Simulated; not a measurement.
# Ag wire along [100], 4 atoms a period: bands by functional and under strain, part 2 of 3

Aim: is the Ag wire along [100], 4 atoms a period a metal or a semiconductor?

DFT PBE, plane waves, PAW; relaxation of a wire's period (the session's first sound run).

So far. Step 2 (Relaxing the period): The cell's length comes to 2.806 Å with spin left out. That is -32 % against the start, more than a small adjustment. 4 contacts a cell pass between under 1.1 and over 1.27 times the sum of covalent radii, so the wire has rearranged from the shape that names it.

## (3) The wire at its relaxed period

This step: DFT PBE, plane waves, PAW; channels and complex bands of a perfect wire.

At the relaxed period the Bloch states of the perfect wire are found at each energy: those that move forward count the open channels, and those that decay describe how a disturbance dies away inside the wire itself. An energy step of 0.035 eV is under the 0.039 eV that the program asks for its thermal average at 300 K.

input.yaml reads:

```yaml
crystal:
  lattice:
    - [8.875, 0.0, 0.0]
    - [0.0, 8.875, 0.0]
    - [0.0, 0.0, 2.8060913167]
  atoms:
    - { symbol: Ag, position: [0.361561865, 0.361561865, 0.0] }
    - { symbol: Ag, position: [0.638438135, 0.638438135, 0.0] }
    - { symbol: Ag, position: [0.361561865, 0.638438135, 0.5] }
    - { symbol: Ag, position: [0.638438135, 0.361561865, 0.5] }
kpoints:
  mp_grid: { grid: [1, 1, 29] }
  band_path: { path: ["Γ", Z], npoints: 50 }
scf:
  occupations: { method: fermi_dirac, width: 0.05 }
hamiltonian:
  xc: pbe
output:
  transmission:
    e_range: [-2, 2]
    de: 0.035
    kmesh: [1, 1]
    reduced_basis: true
    leads: [[0, 0]]
  dos: { e_range: [-5, 4] }
  write_potential: true
  write_density: true
  volumetric_format: npy
  elf: true
```

On the command line:

```sh
$ dft run input.yaml --threads 8 --pin off --max-ram 16384MiB --backend cpu --events-out ev --progress --plain --runs-dir out
```

Numbers of over 12 decimals in the logs are rounded to 6 here.

Log:

```text
[...]
Crystal: 4 atoms, lattice volume = 221.024 Å³
Basis set: ecut = 420 eV, 4313 PW (Γ)
Bands: 46, of which v1, the nominal top of the filled ones, is band 38 counted from 1 (37 counted from 0)
Symmetry: 16 space group operations
[...]
k-points: 15 of 29
[...]
SCF iter   1: F=—  HF=-30359.391246 eV  |F-HF|=—  |Δ(HF+E_count)|=         —  Δρ=1.21e-3  dr2=5.26e-3  ethr=1.77e-3  ⟨swp⟩=6.7  Hψ=2780  notcnv=0  defer=3
[...]
SCF iter   6: F=-30359.393703 eV  HF=-30359.393703 eV  |F-HF|=6.06e-8  |Δ(HF+E_count)|=   1.06e-6  Δρ=7.73e-6  dr2=9.01e-8  ethr=1.32e-10  ⟨swp⟩=7.9  Hψ=2754  notcnv=0
SCF 1 converged in 6 iterations: F = -30359.393703 eV  dr2 = 9.01e-8
[...]
NSCF: frozen V_eff on 51 k-points
transmission: 4 of 24 steps passed
transmission: 8 of 24 steps passed
[...]
transmission: 24 of 24 steps passed
WARN: The output density's exchange-correlation potential varies sharply where the density is thin. Do not read a vacuum level from v_tot or v_xc, or from such a field of the output density. On a cell that repeats whose density bears no net charge and no dipole along the vacuum's axis use v_es (v_loc + v_h of the components); under efield.dipole_correction with no amplitude use v_es + v_field, which holds any externa [...]
SCF converged after 6 iterations
Free energy (F): -30359.393703 eV
[...]
Internal energy: -30359.380420 eV  (E = F + TS)
E sigma→0 (E₀):  -30359.387061 eV
Entropy (-TS):   -0.013283 eV (-3.321 meV/atom)
Fermi energy:    2.480142 eV
[...]
--- Band table (eV; the first three rows and the last of 15) ---
  k-point 0: bands = [... 34 lower, -0.3254, -0.2263, -0.1782, 1.0452, 1.0452, 3.4778, 3.5044, 3.5056, ... 4 higher]
  k-point 1: bands = [... 34 lower, -0.3386, -0.2407, -0.2037, 1.0720, 1.0720, 3.5017, 3.5445, 3.5522, ... 4 higher]
  k-point 2: bands = [... 34 lower, -0.3754, -0.2798, -0.2749, 1.1498, 1.1498, 3.5729, 3.6617, 3.6874, ... 4 higher]
  k-point 14: bands = [... 34 lower, -0.1681, -0.1681, 3.2964, 4.0846, 5.1429, 5.1429, 7.1625, 7.1625, ... 4 higher]
--- Transmission ---
  basis      : 681 plane waves across, 4 finite elements along
  points     : 1, standing for a mesh of 1 x 1
  filling    : by the input's occupations and mesh, since the crystals that have channels conduct as metals do. If one of these is a semiconductor, that mesh has misplaced its level
  energies   : 115 from -2.000000 to 1.990000 eV about the Fermi level, 0.035000 eV apart; the leads are filled to 0.000000 eV, and channels, transmission and decay are at -0.005000 eV
  crystal 0  : Ag4, at the sites [0, 0], period 2.8061 Å: whole cells are its period
    offset         : up to 0.0000 Å between an atom of the period and one for which it stands
    filled         : 10.1 meV over the level at which it is neutral
    channels       : 3.000000e0 a spin
    conductance    : 2.9511e14 S/m² at 300 K; may be off by some 0.0 % by where its bands' edges are placed, 0.0 % from the distance to neutral
```

The job ended after 40 s (8 threads of Arm Neoverse V2, shared host; peak memory 1.7 GiB).

Numbers from this step:

| Property | Result |
| --- | --- |
| energy at zero smearing | -30359.3871 eV |
| channels at the energy nearest the Fermi level, one spin | 3 |
| conductance of the lead as this run defines it | 3.000 G₀ |
| band gap | 0 eV |

Open channels of the lead, one spin against energy, zero at the Fermi level:

```
energy (eV)  open channels of the lead, one spin
     -2.000                                    1
     -1.895                                    1
     -1.790                                    1
     -1.685                                    1
     -1.615                                    1
     -1.510                                    1
     -1.405                                    3
     -1.300                                    3
     -1.195                                    3
     -1.090                                    3
     -0.985                                    3
     -0.915                                    3
     -0.810                                    3
     -0.705                                    3
     -0.600                                    3
     -0.495                                    3
     -0.390                                    3
     -0.285                                    3
     -0.215                                    3
     -0.110                                    3
     -0.005                                    3
      0.100                                    3
      0.205                                    3
      0.310                                    3
      0.415                                    3
      0.485                                    3
      0.590                                    3
      0.695                                    3
      0.800                                    3
      0.905                                    3
      1.010                                    4
      1.115                                    6
      1.185                                    6
      1.290                                    6
      1.395                                    6
      1.500                                    6
      1.605                                    6
      1.710                                    6
      1.815                                    6
      1.885                                    6
```

The slowest values at each energy, most degenerate partners merged, listed up to 1.5 1/Å. Table of Im kz of the slowest decaying states by energy, zero at the Fermi level:

```
energy (eV)  decay 1 (Å⁻¹)  decay 2 (Å⁻¹)  decay 3 (Å⁻¹)  decay 4 (Å⁻¹)
     -2.000          0.310          0.318          0.377          0.379
     -1.790          0.261          0.344          0.400          0.434
     -1.615          0.193          0.359          0.412          0.476
     -1.405          0.371          0.420          0.523          0.544
     -1.195          0.377          0.423          0.557          0.567
     -0.985          0.378          0.421          0.568          0.598
     -0.810          0.375          0.416          0.574          0.584
     -0.600          0.367          0.406          0.562          0.579
     -0.390          0.356          0.391          0.535          0.582
     -0.215          0.342          0.375          0.508          0.582
     -0.005          0.322          0.351          0.470          0.581
      0.205          0.295          0.321          0.425          0.577
      0.415          0.261          0.283          0.369          0.572
      0.590          0.225          0.244          0.312          0.565
      0.800          0.165          0.179          0.220          0.556
      1.010         0.0442         0.0459          0.544          0.819
      1.185          0.532          0.829          0.910          0.953
      1.395          0.515          0.840          0.886          0.972
      1.605          0.496          0.850          0.861          0.951
      1.815          0.474          0.836          0.860          0.929
```

The electronic bands at the labelled points (eV, zero at the Fermi level):

```
  point  band 35  band 36  band 37  band 38  band 39  band 40  band 41  band 42
      Γ    -2.81    -2.71    -2.66    -1.44    -1.44     1.00     1.02     1.03
halfway    -3.09    -2.91    -2.86    -0.27    -0.27     2.17     2.73     2.92
      Z    -2.64    -2.64     1.21     1.21     2.73     2.73     4.61     4.61
```

Electrostatic potential energy in the ca plane at fractional y = 0.362, with atoms of Ag within 0.2 Å of it. With pseudopotentials it is smooth inside the atoms' cores, unlike the true potential.

Ten even steps from '0' (-38 eV) to '9' (7 eV), each cell a mean:
```
999999999999999
999999999999999
999999999999999
999999999999999
999999999999999
999988777788999
998865333356889
987531000013578
887420000002478
988632100123688
998875444457889
999888888888899
667789999998776
123468899886432
000236888863200
000136888863100
112457899875421
556789999998765
889999999999998
999999999999999
999999999999999
999999999999999
999999999999999
999999999999999
```
Columns run along c (2.8 Å; values clipped at the 3rd and 97th percentile), rows up along a (8.9 Å). Atoms in or near the plane, at fractional coordinates: Ag at (0.00, 0.36), Ag at (0.50, 0.64).

Valence density in the ca plane at fractional y = 0.362, with atoms of Ag within 0.2 Å of it. It is the smooth field of the valence electrons, not physical close to the nuclei.

Ten steps, logarithmic in the rise over the least value, from '_' (0 e/Å³) to '@' (19 e/Å³), each cell a mean:
```
______________________________
______________________________
______________________________
______________________________
______________________________
______....::::::::::::....____
......::--==++****++==--::....
....::--++##%%@@@@%%##++--::..
..::::==**%%@@@@@@@@%%**==::::
....::--++##%%%%%%%%##++--::..
......::--==++++++++==--::....
..........::::::::::::........
==----::::............::::----
####**++--::........::--++**##
@@@@%%##++--::....::--++##%%@@
@@@@%%##++--::....::--++##%%@@
####**++--::........::--++**##
====--::......____......::--==
........________________......
______________________________
______________________________
______________________________
______________________________
______________________________
```
Columns run along c (2.8 Å), rows up along a (8.9 Å). Atoms in or near the plane, at fractional coordinates: Ag at (0.00, 0.36), Ag at (0.50, 0.64).

ELF in the ca plane at fractional y = 0.362, with atoms of Ag within 0.2 Å of it. It is the smooth field of the valence electrons, not physical close to the nuclei.

Ten even steps from '0' (0.00) to '9' (0.83), each cell a mean:
```
000000000000000
000000000000000
000000000000000
111111111111111
111111122111111
222222233222222
222234555543222
222356788765322
222467899876422
222356777765322
222234455443222
222122222222122
333222222222233
665432222223456
987653222235678
998653222235689
766532222223566
443322222222334
222221111112222
111111111111111
111111111111111
000000000000000
000000000000000
000000000000000
```
Columns run along c (2.8 Å), rows up along a (8.9 Å). Atoms in or near the plane, at fractional coordinates: Ag at (0.00, 0.36), Ag at (0.50, 0.64).

By hand: the program gives 2.9511 × 10^14 S/m² over the cell's cross-section of 78.77 Å² = 7.877 × 10^-19 m², so one cell conducts 2.324 × 10^-4 S. Divided by G0 = 2e²/h = 7.748 × 10^-5 S this is 3.00 G0, a resistance of 4.30 kΩ.

At the computed energy nearest the Fermi level there are 3 channels a spin, and the thermal average gives 3.00 G₀.

## (4) Another level of theory, level LDA, cutoff 420 eV

This step: DFT LDA, plane waves, PAW; bands of a perfect wire at the PBE geometry.

The atoms stay at the PBE geometry and the functional changes. At fixed atoms LDA and the gradient-corrected functionals usually give like bands; this run checks that. Against the first PBE run of this kind, the mesh along the wire has 22 points against 29.

input.yaml, the sections that differ from step 3:

```yaml
kpoints:
  mp_grid: { grid: [1, 1, 22] }
  band_path: { path: ["Γ", Z], npoints: 50 }
hamiltonian:
  xc: lda
# crystal, scf: as in step 3
# output: removed
```

Log:

```text
[...]
Crystal: 4 atoms, lattice volume = 221.024 Å³
Basis set: ecut = 420 eV, 4313 PW (Γ)
Bands: 46, of which v1, the nominal top of the filled ones, is band 38 counted from 1 (37 counted from 0)
Symmetry: 16 space group operations
[...]
k-points: 12 of 22
[...]
SCF iter   1: F=—  HF=-29828.307644 eV  |F-HF|=—  |Δ(HF+E_count)|=         —  Δρ=6.46e-3  dr2=7.78e-2  ethr=1.77e-3  ⟨swp⟩=6.7  Hψ=2231  notcnv=0  defer=1
[...]
SCF iter   7: F=-29828.288701 eV  HF=-29828.288701 eV  |F-HF|=8.48e-10  |Δ(HF+E_count)|=   2.88e-8  Δρ=1.06e-6  dr2=2.02e-9  ethr=1.11e-10  ⟨swp⟩=1.4  Hψ=1458  notcnv=0
SCF 1 converged in 7 iterations: F = -29828.288701 eV  dr2 = 2.02e-9
[...]
SCF converged after 7 iterations
Free energy (F): -29828.288701 eV
[...]
Internal energy: -29828.277215 eV  (E = F + TS)
E sigma→0 (E₀):  -29828.282958 eV
Entropy (-TS):   -0.011486 eV (-2.871 meV/atom)
Fermi energy:    2.046018 eV
[...]
--- Band table (eV; the first three rows and the last of 12) ---
  k-point 0: bands = [... 34 lower, -0.6513, -0.5497, -0.5034, 0.6304, 0.6304, 3.0494, 3.1328, 3.1848, ... 4 higher]
  k-point 1: bands = [... 34 lower, -0.6742, -0.5756, -0.5480, 0.6768, 0.6768, 3.0908, 3.2150, 3.2557, ... 4 higher]
  k-point 2: bands = [... 34 lower, -0.7345, -0.6664, -0.6413, 0.8085, 0.8085, 3.2133, 3.4481, 3.4591, ... 4 higher]
  k-point 11: bands = [... 34 lower, -0.4935, -0.4935, 3.2535, 3.2535, 4.7692, 4.7692, 6.6378, 6.6378, ... 4 higher]
```

The job ended after 2.9 s (8 threads; peak memory 0.7 GiB).

This step gave:

```
energy at zero smearing : -29828.2830 eV
```

The electronic bands at the labelled points (eV, zero at the Fermi level):

```
  point  band 36  band 37  band 38  band 39  band 40  band 41  band 42  band 43
      Γ    -2.60    -2.55    -1.42    -1.42     1.00     1.09     1.14     3.49
halfway    -2.80    -2.80    -0.26    -0.26     2.17     2.87     3.01     5.04
      Z    -2.54     1.21     1.21     2.72     2.72     4.59     4.59     5.55
```

Bands cross the Fermi level, as under PBE at the relaxed period.

## (5) Another level of theory, level PBEsol, cutoff 420 eV

This step: DFT PBEsol, plane waves, PAW; bands of a perfect wire at the PBE geometry.

The atoms stay at the PBE geometry and the functional changes. At fixed atoms LDA and the gradient-corrected functionals usually give like bands; this run checks that. Against the first PBE run of this kind, the mesh along the wire has 22 points against 29.

input.yaml, as its differences from that of step 4:

```diff
@@ -16,2 +16,2 @@
 hamiltonian:
-  xc: lda
+  xc: pbesol
```

Log:

```text
[...]
Crystal: 4 atoms, lattice volume = 221.024 Å³
Basis set: ecut = 420 eV, 4313 PW (Γ)
Bands: 46, of which v1, the nominal top of the filled ones, is band 38 counted from 1 (37 counted from 0)
Symmetry: 16 space group operations
[...]
k-points: 12 of 22
[...]
--- Band table (eV; the first three rows and the last of 12) ---
  k-point 0: bands = [... 34 lower, -0.4084, -0.3083, -0.2603, 0.9148, 0.9148, 3.3601, 3.4014, 3.4530, ... 4 higher]
  k-point 1: bands = [... 34 lower, -0.4313, -0.3336, -0.3048, 0.9612, 0.9612, 3.4016, 3.4834, 3.5234, ... 4 higher]
  k-point 2: bands = [... 34 lower, -0.4915, -0.4227, -0.3974, 1.0931, 1.0931, 3.5243, 3.7165, 3.7256, ... 4 higher]
  k-point 11: bands = [... 34 lower, -0.2472, -0.2472, 3.5238, 3.5238, 5.0355, 5.0355, 6.9710, 6.9710, ... 4 higher]
[key lines of the parts left out:]
SCF converged after 7 iterations
Free energy (F): -30085.300769 eV
Fermi energy:    2.334129 eV
```

Run time: 2.4 s. Hardware: 8 threads; peak memory 0.7 GiB.

The electronic bands at the labelled points (eV, zero at the Fermi level):

```
  point  band 36  band 37  band 38  band 39  band 40  band 41  band 42  band 43
      Γ    -2.64    -2.59    -1.42    -1.42     1.03     1.07     1.12     3.48
halfway    -2.84    -2.83    -0.26    -0.26     2.20     2.84     2.99     5.03
      Z    -2.58     1.19     1.19     2.70     2.70     4.64     4.64     5.58
```

Bands cross the Fermi level, as under PBE at the relaxed period.

## (6) Another level of theory, level r2SCAN, cutoff 500 eV

This step: DFT r2SCAN, plane waves, PAW; bands of a perfect wire at the PBE geometry.

The atoms stay at the PBE geometry and the functional changes. r2SCAN also reads the kinetic-energy density; it often gives larger moments and wider gaps than PBE, at a higher cost. Against the first PBE run of this kind, the cutoff is 500 eV against 420 and the mesh along the wire has 22 points against 29.

input.yaml, as its differences from that of step 5:

```diff
@@ -16,2 +16,2 @@
 hamiltonian:
-  xc: pbesol
+  xc: r2scan
```

Log:

```text
[...]
Crystal: 4 atoms, lattice volume = 221.024 Å³
Basis set: ecut = 500 eV, 5623 PW (Γ), exchange–correlation on 288×288×96 points (64 copies of the dense FFT grid, shifted against one another)
Bands: 46, of which v1, the nominal top of the filled ones, is band 38 counted from 1 (37 counted from 0)
Symmetry: 16 space group operations
[...]
k-points: 12 of 22
[...]
--- Band table (eV; the first three rows and the last of 12) ---
  k-point 0: bands = [... 34 lower, -0.6417, -0.5463, -0.4865, 0.9823, 0.9823, 3.5521, 3.5577, 3.6266, ... 4 higher]
  k-point 1: bands = [... 34 lower, -0.6644, -0.5679, -0.5293, 1.0299, 1.0299, 3.6007, 3.6329, 3.6962, ... 4 higher]
  k-point 2: bands = [... 34 lower, -0.7242, -0.6439, -0.6206, 1.1667, 1.1667, 3.7284, 3.8636, 3.8973, ... 4 higher]
  k-point 11: bands = [... 34 lower, -0.4655, -0.4655, 3.7750, 3.7750, 5.3611, 5.3611, 7.2924, 7.2924, ... 4 higher]
[key lines of the parts left out:]
SCF converged after 7 iterations
Free energy (F): -30412.366013 eV
Fermi energy:    2.490887 eV
```

Run time: 5.1 s. Hardware: 8 threads; peak memory 1.2 GiB.

Bands cross the Fermi level, as under PBE at the relaxed period.

(Part 2 of 3 ends here.)

[Logs are printed without paths, hosts, clocks, repeated set-up lines and the standing remarks that a program may print on its own settings, such as how far it seeks lower states.]

[Hosts, paths, dates, database ids (printed as entryN), source tags and the programs' standing remarks are cut or masked in the printed files.]
